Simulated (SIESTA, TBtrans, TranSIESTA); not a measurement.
# TZP with long orbitals against a PBE, DZP reference: atomic chains with a guest or a stretched bond

How far does the conductance move between the reference level (PBE, DZP, open boundaries) and TZP with long orbitals, and what does the change save or cost?

How it was computed: SIESTA 5.4.2 with TranSIESTA and TBtrans: numerical atomic orbitals, PseudoDojo norm-conserving files converted to PSML, energy shift 0.01 Ry unless named, half-infinite leads by self-energies, 300 K. The conductance is the thermal mean of T(E) in units of G0 = 2e²/h for one cell. Reference: PBE, DZP, open boundaries. Compared level: TZP at an energy shift of 0.002 Ry. Both levels of a row ran on one geometry, relaxed or as built as listed.

The runs side by side:

```tsv
row	junction	relaxed	channels of the lead, reference	G (G0), reference	G (G0), TZP with long orbitals	ratio	r.m.s. difference of T(E), ±0.6 eV	core-min, reference	core-min, TZP with long orbitals
1	Rh chain with one Se atom in line	no	5.99	2.79	2.75	0.985	0.028	4.1	4.6
2	C3 chain between two Re chains	yes	6.00	1.99	1.99	1.00	0.0048	2.4	3.6
3	Os chain with two N atoms in line	yes	6.00	1.94	1.92	0.993	0.015	2.7	4.0
4	C2 chain between two Cr chains	yes	2.00	1.06	0.992	0.937	0.12	4.2	8.7
5	2 Ag atoms in an Au chain	yes	1.00	0.998	0.985	0.987	0.081	1.8	2.3
6	Cu chain with an N atom bridging one bond	no	1.00	0.972	0.896	0.921	0.11	2.2	3.9
7	Li chain with one B atom in line	no	1.00	0.169	0.136	0.800	0.034	2.2	3.1
8	Ag chain with CO on top of one atom	no	1.00	0.100	0.0829	0.828	0.015	1.5	2.4
9	B chain with one Li atom in line	yes	2.00	0.0205	0.0121	0.589	0.0093	1.7	5.1
```

What this shows: 6 of the 9 junctions come within 10 % of PBE with DZP, and 9 within a factor of 2. The geometric mean of the ratios, exp of the mean of their logarithms, is exp(−0.125) = 0.883, so TZP with long orbitals leans low here: 8 of 9 ratios lie on that side of 1; without the row that departs most the mean is 0.929. The largest departure in the logarithm is row 9 (B chain with one Li atom in line), a ratio of 0.589. The cost is 1.1 to 3.1 times that of the reference, 1.5 at the median.

What the numbers leave out: DZP is a reference here, not the truth: the basis is incomplete, most of all across vacuum, semilocal functionals misplace levels, and spin-orbit coupling is left out. Row 4 is spin-polarised from a ferromagnetic start (T and channels are means of the spins), the others not, though low-coordinated Os, Re and Rh can carry moments. Lone O2, N, B, C or O guests can be open-shell. Times come from shared hosts. Of the 420 sessions of this class, the number left out whole is 136, for an early edition of the runs, faulty files, no convergence, a gapped lead or one at a band edge, G over 15 % from T(E_F), a Fermi level near vacuum, forces over 9 eV/Å or a relaxation far from its end, over 0.1 electron out of balance, couplings past the next layer or a poor join to the electrodes, a rerun that disagreed, or no guest. 63 sessions, partly the same, have records that are kept apart from joined tables.

Wall times in the study that this comes from, which may hold more runs than are used here, on shared hosts:

| program | run | level | formula | atoms | k-mesh | basis | transverse mesh | hardware | runs | wall time |
| --- | --- | --- | --- | --- | --- | --- | --- | --- | --- | --- |
| SIESTA | SCF | PBE | various | 3 to 5 | 1×1×2 | DZP; TZP | 1×1 | 2 MPI ranks of Arm Neoverse V1 | 8 | 5.1 to 13 s each |
| TranSIESTA | SCF | PBE | various | 13 to 15 | 1×1×2 | DZP; TZP | 1×1 | 2 MPI ranks of Arm Neoverse V1 | 8 | 36 s to 2.3 min each |
| TBtrans | transmission | PBE | various | 13 to 15 | 1×1×2 | DZP; TZP | 1×1 | 2 MPI ranks of Arm Neoverse V1 | 8 | 2.5 to 10 s each |
| SIESTA | relaxation | PBE | Re4C | 15 | 1×1×3 | DZP | – | 4 MPI ranks of Arm Neoverse V1 | 1 | 3.2 min |
| SIESTA | SCF | PBE | Re | 4 | 1×1×2 | DZP; TZP | 1×1 | 4 MPI ranks of Arm Neoverse V1 | 2 | 4.3 to 6.4 s each |
| TranSIESTA | SCF | PBE | Re4C | 15 | 1×1×2 | DZP; TZP | 1×1 | 4 MPI ranks of Arm Neoverse V1 | 2 | 29 to 42 s each |
| TBtrans | transmission | PBE | Re4C | 15 | 1×1×2 | DZP; TZP | 1×1 | 4 MPI ranks of Arm Neoverse V1 | 2 | 2.9 to 5.8 s each |
| SIESTA | relaxation | PBE | Os6N | 14 | 1×1×4 | DZP | – | 4 MPI ranks of Arm Neoverse N1 | 1 | 4.3 min |
| SIESTA | SCF | PBE | Os | 4 | 1×1×2 | DZP; TZP | 1×1 | 4 MPI ranks of Arm Neoverse N1 | 2 | 6 to 9 s each |
| TranSIESTA | SCF | PBE | Os6N | 14 | 1×1×2 | DZP; TZP | 1×1 | 4 MPI ranks of Arm Neoverse N1 | 2 | 50 to 75 s each |
| TBtrans | transmission | PBE | Os6N | 14 | 1×1×2 | DZP; TZP | 1×1 | 4 MPI ranks of Arm Neoverse N1 | 2 | 4.4 to 8.6 s each |
| SIESTA | relaxation | PBE, spin-polarised | Cr6C | 14 | 1×1×3 | DZP | – | 4 MPI ranks of Arm Neoverse V1 | 1 | 2.2 min |
| SIESTA | SCF | PBE, spin-polarised | Cr | 4 | 1×1×2 | DZP; TZP | 1×1 | 4 MPI ranks of Arm Neoverse V1 | 2 | 6.8 to 12 s each |
| TranSIESTA | SCF | PBE, spin-polarised | Cr6C | 14 | 1×1×2 | DZP; TZP | 1×1 | 4 MPI ranks of Arm Neoverse V1 | 2 | 51 s to 1.8 min each |
| TBtrans | transmission | PBE, spin-polarised | Cr6C | 14 | 1×1×2 | DZP; TZP | 1×1 | 4 MPI ranks of Arm Neoverse V1 | 2 | 5.8 to 11 s each |
| SIESTA | relaxation | PBE | AgAu5 | 12 | 1×1×3 | DZP | – | 4 MPI ranks of Arm Neoverse V2 | 1 | 23 s |
| SIESTA | SCF | PBE | Au | 3 | 1×1×2 | DZP; TZP | 1×1 | 4 MPI ranks of Arm Neoverse V2 | 2 | 3.5 to 4.5 s each |
| TranSIESTA | SCF | PBE | AgAu5 | 12 | 1×1×2 | DZP; TZP | 1×1 | 4 MPI ranks of Arm Neoverse V2 | 2 | 22 to 28 s each |
| TBtrans | transmission | PBE | AgAu5 | 12 | 1×1×2 | DZP; TZP | 1×1 | 4 MPI ranks of Arm Neoverse V2 | 2 | 1.5 to 2.5 s each |
| SIESTA | SCF | PBE | Li | 3 | 1×1×2 | DZP; TZP | 1×1 | 2 MPI ranks of Arm Neoverse V2 | 2 | 4.5 to 7 s each |
| TranSIESTA | SCF | PBE | Li10B | 11 | 1×1×2 | DZP; TZP | 1×1 | 2 MPI ranks of Arm Neoverse V2 | 2 | 61 to 86 s each |
| TBtrans | transmission | PBE | Li10B | 11 | 1×1×2 | DZP; TZP | 1×1 | 2 MPI ranks of Arm Neoverse V2 | 2 | 0.69 to 0.75 s each |
| SIESTA | relaxation | PBE | LiB14 | 15 | 1×1×4 | DZP | – | 2 MPI ranks of Arm Neoverse V1 | 1 | 1.7 min |

Each time is that of one step. Some steps read the files of earlier runs, which need not all be listed here.

[Logs are printed without paths, hosts, clocks, repeated set-up lines and the standing remarks that a program may print on its own settings, such as how far it seeks lower states.]
